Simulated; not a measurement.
# GeCl2 (model cell, started as fluorite): phonons and vibrational spectra

Wanted: phonon frequencies of GeCl2 (model cell, started as fluorite) and what follows from them.

Calculated with an electronic-structure code; DFT PBEsol, scalar-relativistic, plane waves, PAW.

Most raw output is cut from this account.

The structure was built from a prototype and need not be the compound's stable phase.

### 1. Set-up

Symmetry: Fm-3m, No. 225, cubic system. The conventional cell has a = 6.446 Å, b = 6.446 Å, c = 6.446 Å, α = 90.00°, β = 90.00°, γ = 90.00°. Ge has 8 Cl at 2.79 Å nearest. Nearest to Cl lie 4 Ge at 2.79 Å. Farther neighbours and most contacts between anions are not listed.

### 2. Bringing the structure to rest

The cell and atoms are relaxed, since residual forces and stress would shift the frequencies.

input.yaml

```yaml
crystal:
  lattice:
    - [0.0, 3.22312, 3.22312]
    - [3.22312, 0.0, 3.22312]
    - [3.22312, 3.22312, 0.0]
  atoms:
    - { symbol: Ge, position: [0.0, 0.0, 0.0] }
    - { symbol: Cl, position: [0.25, 0.25, 0.25] }
    - { symbol: Cl, position: [0.75, 0.75, 0.75] }
kpoints:
  mp_grid: { grid: [6, 6, 6] }
hamiltonian:
  xc: pbesol
scf:
  occupations: { method: gaussian, width: 0.02 }
output:
  forces: true
  stress: true
  eigenvalues: true
relax:
  adjacent_minimum: "off"
  f_tol: 0.005
  max_steps: 80
  cell: { stress_tol: 0.05 }
```

On the command line:

```sh
$ dft run input.yaml --threads 4 --pin off --max-ram 7168MiB --backend cpu --events-out ev --progress --plain --runs-dir out
```

Wall time 1.5 s (4 threads of Arm Neoverse V2, shared host); peak memory 0.34 GiB; 4.8 s of CPU time.

The steps of the relaxation:

```csv
step,energy less that of the first step (eV),largest force component (eV/Å),pressure (GPa),volume (Å³)
1,0.0000,0.0000,1.06,66.97
2,-0.0041,0.0000,-0.25,68.67
3,-0.0043,0.0000,-0.01,68.34
4*,-0.0044,0.0000,-0.01,68.34
```

Relaxation steps marked * repeat the geometry before them on a plane-wave basis chosen anew for their cell, so energy and pressure can jump there.

Forces are held to the 48 operations that the run works with; a distortion that breaks them can't arise in this run.

```csv
"conventional cell, symmetrised",before,after,change
a (Å),6.446,6.490,+0.7 %
b (Å),6.446,6.490,+0.7 %
c (Å),6.446,6.490,+0.7 %
volume (Å³/atom),22.32,22.78,+2.0 %
```

Final coordinates:

```xyz
3
Lattice="0.0000 3.2449 3.2449 3.2449 0.0000 3.2449 3.2449 3.2449 0.0000" Properties=species:S:1:pos:R:3 pbc="T T T"
Ge    0.0000    0.0000    0.0000
Cl    1.6225    1.6225    1.6225
Cl    4.8674    4.8674    4.8674
```

This step gave:

```yaml
pressure: -0.008467 GPa
gap_on_the_k_mesh: 2.434 eV
volume_per_atom: 22.78 Å³
direct_gap_on_mesh: 3.149 eV
```

In this step the volume went from 22.32 to 22.78 Å³/atom.

### 3. Relaxing to small forces for the phonons

Phonons need a cell at rest on their own settings, so the relaxation is repeated with tight tolerances on forces and stress on the k mesh and occupations of the first response run.

input.yaml

```yaml
crystal:
  lattice:
    - [0.0, 3.2449479433, 3.2449479433]
    - [3.2449479433, 0.0, 3.2449479433]
    - [3.2449479433, 3.2449479433, 0.0]
  atoms:
    - { symbol: Ge, position: [0.0, 0.0, 0.0] }
    - { symbol: Cl, position: [0.25, 0.25, 0.25] }
    - { symbol: Cl, position: [0.75, 0.75, 0.75] }
kpoints:
  mp_grid: { grid: [8, 8, 8] }
hamiltonian:
  xc: pbesol
scf:
  occupations: { method: fixed }
output:
  forces: true
  stress: true
  eigenvalues: true
relax:
  adjacent_minimum: "off"
  f_tol: 0.001
  max_steps: 60
  cell: { stress_tol: 0.01 }
```

It took 1.3 s on 4 threads; peak memory 0.36 GiB; 4.2 s of CPU time.

Little changed from the start: no atom moved by 0.005 Å and no cell edge by 0.1 %.

Numbers from this step:

```yaml
pressure: -0.008925 GPa
gap_on_the_k_mesh: 2.408 eV
```

The forces vanish by symmetry and the pressure is -0.009 GPa, within the tolerances set. The cell now holds 22.78 Å³/atom.

### 4. Zone-centre response

The zone centre comes first: it holds the modes that light can see, as far as symmetry allows. The response to a homogeneous field gives the Born charges and the dielectric tensor, and its change with displacement the Raman tensors.

input.yaml, the sections that differ from step 3:

```yaml
output:
  eigenvalues: true
phonons:
  method: dfpt
  dielectric: true
  rigid_motions: translations
  raman: true
# crystal, kpoints, hamiltonian, scf: as in step 3
# relax: removed
```

Run time: 85 s. Hardware: 4 threads; peak memory 1 GiB; 5.5 min of CPU time.

Numbers from this step:

```
sum-rule residual before enforcement                    : 7.08e-5 eV/Å²
miss of the charge sum rule                             : 8.99e-4 e
estimated error of the dielectric tensor                : 0.01625
estimated error of the Born charges                     : 0.01492 e
point group                                             : m-3m
highest optical mode at the zone centre (no LO-TO term) : 197.7 cm⁻¹
lowest optical zone-centre mode                         : -57.92 cm⁻¹
mean high-frequency dielectric constant                 : 6.170
largest Born charge (third of the trace)                : 4.062 e
top of the zone-centre spectrum with the field          : 224.3 cm⁻¹
```

Without the LO-TO term. Patterns of degenerate modes are one choice out of their space. Modes at Γ, with each element's share of the kinetic energy (negative means imaginary):

```csv
mode,frequency (cm⁻¹),symmetry,Ge %,Cl %
1,-57.9,T1u,49,51
2,-57.9,T1u,49,51
3,-57.9,T1u,49,51
4,0.0,acoustic,51,49
5,0.0,acoustic,51,49
6,0.0,acoustic,51,49
7,197.7,T2g,0,100
8,197.7,T2g,0,100
9,197.7,T2g,0,100
```

Displacements in mode 1 (-57.9 cm⁻¹), the largest set to 1:
```
Ge1  0.00 -0.42  0.98
Cl2  0.00  0.43 -1.00
Cl3  0.00  0.43 -1.00
```

Displacements in mode 8 (197.7 cm⁻¹), the largest set to 1:
```
Ge1  0.00  0.00  0.00
Cl2  0.00  0.00  1.00
Cl3  0.00  0.00 -1.00
```

Optical modes at the zone centre, without and with the macroscopic field of the longitudinal modes; each column is sorted by frequency, so a row need not hold one and the same mode. Modes with and without the field, by row:

```csv
rank among optical modes,no field (cm⁻¹),"q along (1, 0, 0) (cm⁻¹)"
1,-57.9,-57.9
2,-57.9,-57.9
3,-57.9,197.7
4,197.7,197.7
5,197.7,197.7
6,197.7,224.3
```

Born charge (rows field, columns displacement) (e), principal values of the symmetric part by kind of site:

```csv
atom,atoms with these values,low,middle,high,mean
Ge1,1,4.06,4.06,4.06,4.06
Cl2,2,-2.03,-2.03,-2.03,-2.03
```

In full for Ge1:

```
4.06 0.00 0.00
0.00 4.06 0.00
0.00 0.00 4.06
```

High-frequency dielectric tensor:

```
6.17 0.00 0.00
0.00 6.17 0.00
0.00 0.00 6.17
```

Activity x (w_L - w)^4 (n + 1)/w, 532 nm, 300 K; imaginary modes are left out; modes without the macroscopic field alone. Raman lines, with heights relative to the strongest:

```csv
position (cm⁻¹),label,relative intensity
198,T2g,100
```

Before it was imposed, the acoustic sum rule was missed by 7.1e-5 eV/Å² and the charge sum rule by 9.0e-4 e. Small misses are needed for a sound result but don't prove that mesh and cutoff are converged. The lowest optical mode is imaginary, 57.9i cm⁻¹, so the energy falls along it.

### 5. Response at finite wavevector

Stability and thermal properties need the whole zone. Linear response on a 4×4×4 q mesh gives force constants as far as a supercell of that size would, and the tensors from the zone-centre run are typed in so that the long-range dipole term is interpolated apart.

input.yaml, the sections that differ from step 4:

```yaml
phonons:
  method: dfpt
  qmesh: [4, 4, 4]
  temperatures: { t_max: 1000, t_step: 50 }
  qpath:
    path:
      - [[0.0, 0.0, 0.0], [0.5, 0.0, 0.5], [0.625, 0.25, 0.625]]
      - [[0.375, 0.375, 0.75], [0.0, 0.0, 0.0], [0.5, 0.5, 0.5], [0.5, 0.25, 0.75], [0.5, 0.0, 0.5]]
    npoints: 10
  non_analytic_term:
    high_frequency_dielectric_tensor: [[6.1697, 0.0, 0.0], [0.0, 6.1697, 0.0], [0.0, 0.0, 6.1697]]
    born_effective_charges:
      - { species: Ge, tensor: [[4.0617, 0.0, 0.0], [0.0, 4.0617, 0.0], [0.0, 0.0, 4.0617]] }
      - { species: Cl, tensor: [[-2.0309, 0.0, 0.0], [0.0, -2.0309, 0.0], [0.0, 0.0, -2.0309]] }
      - { species: Cl, tensor: [[-2.0309, 0.0, 0.0], [0.0, -2.0309, 0.0], [0.0, 0.0, -2.0309]] }
    source: "zone-centre run at this cell"
# crystal, kpoints, hamiltonian, scf, output: as in step 4
```

Elapsed: 2.1 min, on 4 threads; peak memory 1.6 GiB; 8.1 min of CPU time.

This step gave:

| Item | Value |
| --- | --- |
| sum-rule residual before enforcement | 3.26e-5 eV/Å² |
| lowest frequency on the path | -82.60 cm⁻¹ |
| highest frequency on the path or at a solved wavevector | 233.7 cm⁻¹ |
| lowest mode on the q mesh (acoustic modes at Γ apart) | -78.61 cm⁻¹ |

Frequencies (cm⁻¹) solved at each irreducible wavevector; negative means imaginary. Frequencies by wavevector, by row:

```csv
q in reciprocal lattice units,star,mode 1,mode 2,mode 3,mode 4,mode 5,mode 6,mode 7,mode 8,mode 9
0 0 0,1,-57.9,-57.9,-57.9,0,0,0,197.7,197.7,197.7
0 0 0.25,8,-62,-62,70.6,70.6,79,172.6,184.7,184.7,209.4
0 0 -0.5,4,-72.2,-72.2,87.7,112.2,112.2,162.7,164.9,164.9,187.2
0 0.25 0.25,6,-78.6,-78.6,28.1,28.1,123.1,143.3,185.6,185.6,228.3
0 0.25 -0.5,24,-76.2,-61.8,59.7,85.8,88,138.9,165.7,173.7,220.8
0 0.25 -0.25,12,-76.4,-64.4,47.1,106.3,126.9,134,153,182.2,213.3
0 -0.5 -0.5,3,-78.3,-78.3,-61,44.5,44.5,166.2,167.3,167.3,233.7
0.25 -0.5 -0.25,6,-73.4,-37.4,19.9,87.7,87.7,137,137,180.5,227.7
```

Interpolated from a 4×4×4 q mesh, with the LO-TO term (at Γ the limit along the path; where Γ stands inside the path, tables give the limit on arrival). The phonon branches at the labelled points (cm⁻¹):

```csv
point,branch 1,branch 2,branch 3,branch 4,branch 5,branch 6,branch 7,branch 8,branch 9
Γ,-58,-58,0,0,0,198,198,198,224
halfway,-79,-79,28,28,123,143,186,186,228
X,-78,-78,-61,45,45,166,167,167,234
halfway,-77,-63,-56,44,63,159,165,169,232
U,-74,-52,39,48,97,140,157,172,228
jump to K,-74,-52,39,48,97,140,157,172,228
halfway,-75,-56,34,101,103,154,172,190,209
Γ,-58,-58,0,0,0,198,198,198,224
halfway,-62,-62,71,71,79,173,185,185,209
L,-72,-72,88,112,112,163,165,165,187
halfway,-72,-59,67,88,111,140,151,177,215
W,-73,-37,20,88,88,137,137,180,228
halfway,-76,-51,-43,36,78,151,158,174,231
X,-78,-78,-61,45,45,166,167,167,234
```

Tetrahedra on a 20×20×20 mesh, mean over bins of 5 cm-1. Interpolated from a 4×4×4 q mesh. Table of phonon density of states by wavenumber; read off at these points:

wavenumber (cm⁻¹), phonon density of states (1/cm⁻¹/cell) and a bar:
```
      -82      0.009 ##
      -72      0.128 ##############################
      -68      0.060 ##############
      -58      0.039 #########
      -48      0.006 #
      -38      0.001 
      -32      0.001 
      -22      0.001 
      -12      0.001 
       -8      0.001 
        2      0.001 
       12      0.002 
       18      0.003 #
       28      0.010 ##
       38      0.025 ######
       48      0.035 ########
       52      0.034 ########
       62      0.026 ######
       72      0.025 ######
       78      0.026 ######
       88      0.036 ########
       98      0.047 ###########
      102      0.034 ########
      112      0.033 ########
      122      0.015 ###
      132      0.028 ######
      138      0.061 ##############
      148      0.040 #########
      158      0.040 #########
      162      0.038 #########
      172      0.065 ###############
      178      0.101 ########################
      182      0.053 ############
      188      0.035 ########
      198      0.008 ##
      208      0.020 #####
      218      0.037 ########
      222      0.042 ##########
      232      0.012 ###
```

The partial phonon density of states has structure finer than the step of the table below, so its rows give means over 10 cm⁻¹, whole bins alone (the curve runs from -92.7 to 250 cm⁻¹). Peaks (cm⁻¹: height): Cl -73.3: 0.0214, 43.3: 0.0287, 92.9: 0.0274, 177.1: 0.0872, 224.6: 0.0375; Ge -73.3: 0.0964, 90.8: 0.0164, 136.1: 0.0285.

Phonopy on the run's constants, 15x15x15 mesh, Gaussian sigma 2.5 cm-1. Interpolated from a 4×4×4 q mesh. Table of partial phonon density of states by wavenumber; means over each step; values in 1/cm⁻¹/cell:

```csv
wavenumber (cm⁻¹),Cl,Ge
-80,0.00970,0.0368
-70,0.0189,0.0700
-60,0.0196,0.0305
-50,0.00935,0.00526
-40,0.00198,2.0e-4
-30,6.5e-4,3.5e-4
-20,2.5e-4,3.1e-4
-10,7.9e-5,9.7e-5
0,9.6e-5,8.8e-5
10,5.6e-4,4.1e-4
20,0.00414,0.00263
30,0.00859,0.00351
40,0.0244,0.00754
50,0.0248,0.00942
60,0.0191,0.00850
70,0.0159,0.00751
80,0.0189,0.0101
90,0.0219,0.0150
100,0.0250,0.0147
110,0.0210,0.00782
120,0.0151,0.00506
130,0.0125,0.0103
140,0.0241,0.0212
150,0.0293,0.0109
160,0.0338,0.00525
170,0.0509,0.00193
180,0.0706,0.00207
190,0.0290,3.7e-4
200,0.0101,8.5e-4
210,0.0218,0.00424
220,0.0332,0.00508
230,0.0236,0.00152
240,8.3e-4,2.0e-5
```

Symmetry leaves 8 wavevectors to solve. The lowest mode among them, the acoustic zeros apart, lies at q = (0, 0.25, 0.25) and is imaginary, 78.6i cm⁻¹, so the energy falls along it. Between them the interpolated path dips to 83i cm⁻¹.

### 6. Another isotope, element Cl, natural mass 35.45 amu

An isotope changes the mass and not the force constants, so no new electronic calculation is needed; the shifts show which modes move this element.

The same force constants with the mass of Cl changed from 35.450 to 36.966 u (phonopy, no LO-TO term). Both lists are sorted by frequency; levels can cross, so a row need not hold one and the same mode. Modes under 3 cm⁻¹ are left out. Isotope shifts, by row:

```csv
q,rank,natural mass (cm⁻¹),changed mass (cm⁻¹)
0 0 0,1,-57.92,-57.32
0 0 0,2,-57.92,-57.32
0 0 0,3,-57.92,-57.32
0 0 0,7,197.7,193.6
0 0 0,8,197.7,193.6
0 0 0,9,197.7,193.6
0 0 0.25,1,-62.03,-61.84
0 0 0.25,2,-62.03,-61.84
0 0 0.25,3,70.59,69.34
0 0 0.25,4,70.59,69.34
0 0 0.25,5,79.02,78.35
0 0 0.25,6,172.6,169.1
0 0 0.25,7,184.7,180.9
0 0 0.25,8,184.7,180.9
0 0 0.25,9,209.4,206.7
0 0 -0.5,1,-72.19,-72.03
0 0 -0.5,2,-72.19,-72.03
0 0 -0.5,3,87.67,86.88
0 0 -0.5,4,112.2,110.2
0 0 -0.5,5,112.2,110.2
0 0 -0.5,6,162.7,160.7
0 0 -0.5,7,164.9,161.5
0 0 -0.5,8,164.9,161.5
0 0 -0.5,9,187.2,183.3
0 0.25 0.25,1,-78.61,-78.04
0 0.25 0.25,2,-78.61,-78.04
0 0.25 0.25,3,28.1,27.72
0 0.25 0.25,4,28.1,27.72
0 0.25 0.25,5,123.1,122.3
0 0.25 0.25,6,143.3,140.3
0 0.25 0.25,7,185.6,181.8
0 0.25 0.25,8,185.6,181.8
0 0.25 0.25,9,228.3,225
```

A mode of this element alone would shift by -2.07 %. The highest zone-centre frequency without the field goes from 197.7 to 193.6 cm⁻¹ (-2.1 %).

### 7. Isotope substitution, element Ge, natural mass 72.63 amu

The same for Ge, from 72.63 to 75.92 u.

The same force constants with the mass of Ge changed from 72.630 to 75.921 u (phonopy, no LO-TO term). Both lists are sorted by frequency; levels can cross, so a row need not hold one and the same mode. Modes under 3 cm⁻¹ are left out. Isotope shifts, by row:

```csv
q,rank,natural mass (cm⁻¹),changed mass (cm⁻¹)
0 0 0,1,-57.92,-57.3
0 0 0,2,-57.92,-57.3
0 0 0,3,-57.92,-57.3
0 0 0,7,197.7,197.7
0 0 0,8,197.7,197.7
0 0 0,9,197.7,197.7
0 0 0.25,1,-62.03,-60.87
0 0 0.25,2,-62.03,-60.87
0 0 0.25,3,70.59,70.36
0 0 0.25,4,70.59,70.36
0 0 0.25,5,79.02,77.96
0 0 0.25,6,172.6,172.5
0 0 0.25,7,184.7,184.7
0 0 0.25,8,184.7,184.7
0 0 0.25,9,209.4,207.7
0 0 -0.5,1,-72.19,-70.77
0 0 -0.5,2,-72.19,-70.77
0 0 -0.5,3,87.67,86.54
0 0 -0.5,4,112.2,112
0 0 -0.5,5,112.2,112
0 0 -0.5,6,162.7,161.2
0 0 -0.5,7,164.9,164.9
0 0 -0.5,8,164.9,164.9
0 0 -0.5,9,187.2,187.2
0 0.25 0.25,1,-78.61,-77.5
0 0.25 0.25,2,-78.61,-77.5
0 0.25 0.25,3,28.1,27.89
0 0.25 0.25,4,28.1,27.89
0 0.25 0.25,5,123.1,121.3
0 0.25 0.25,6,143.3,143.3
0 0.25 0.25,7,185.6,185.6
0 0.25 0.25,8,185.6,185.6
0 0.25 0.25,9,228.3,226.7
```

A mode of this element alone would shift by -2.19 %. The highest zone-centre frequency without the field goes from 197.7 to 197.7 cm⁻¹ (+0.0 %).

### 8. Summary of results

```
space group after relaxation (within 0.01 Å)            : Fm-3m
volume per atom                                         : 22.8 Å³
gap on the k-mesh                                       : 2.41 eV
highest optical mode at the zone centre (no LO-TO term) : 198 cm⁻¹
top of the zone-centre spectrum with the field          : 224 cm⁻¹
lowest optical zone-centre mode                         : -57.9 cm⁻¹
mean high-frequency dielectric constant                 : 6.17
largest Born charge (third of the trace)                : 4.06 e
lowest mode on the q mesh (acoustic modes at Γ apart)   : -78.6 cm⁻¹
highest frequency on the path or at a solved wavevector : 234 cm⁻¹
imaginary modes on the 4×4×4 q mesh                     : yes
```

**Reading.** Modes are clearly imaginary (beyond 10i cm⁻¹) at 8 of the 8 irreducible wavevectors, most at q = (0, 0.25, 0.25) (78.6i cm⁻¹), so this structure is not a minimum of the energy. Without the field, the optical modes at Γ span -58 to 198 cm⁻¹ (negative means imaginary). The highest mode in this list at Γ, 197.7 cm⁻¹, is mostly motion of Cl (100 % of the kinetic energy). With the macroscopic field of the longitudinal modes the top of the zone-centre spectrum lies at 224 cm⁻¹, against 198 cm⁻¹ without it. Averaged over orientations, the strongest Raman line at 532 nm and 300 K is at 198 cm⁻¹. The program warns that the interpolation holds no quadrupole term, so branches close to Γ can be off in this crystal. The starting cell was built on a prototype and not taken from a measurement, so the phase need not exist. These are harmonic frequencies at zero temperature: anharmonic shifts, linewidths and thermal expansion are left out.

[Logs are printed without paths, hosts, clocks, repeated set-up lines and the standing remarks that a program may print on its own settings, such as how far it seeks lower states.]

[Hosts, paths, dates, database ids (printed as entryN), source tags and the programs' standing remarks are cut or masked in the printed files.]
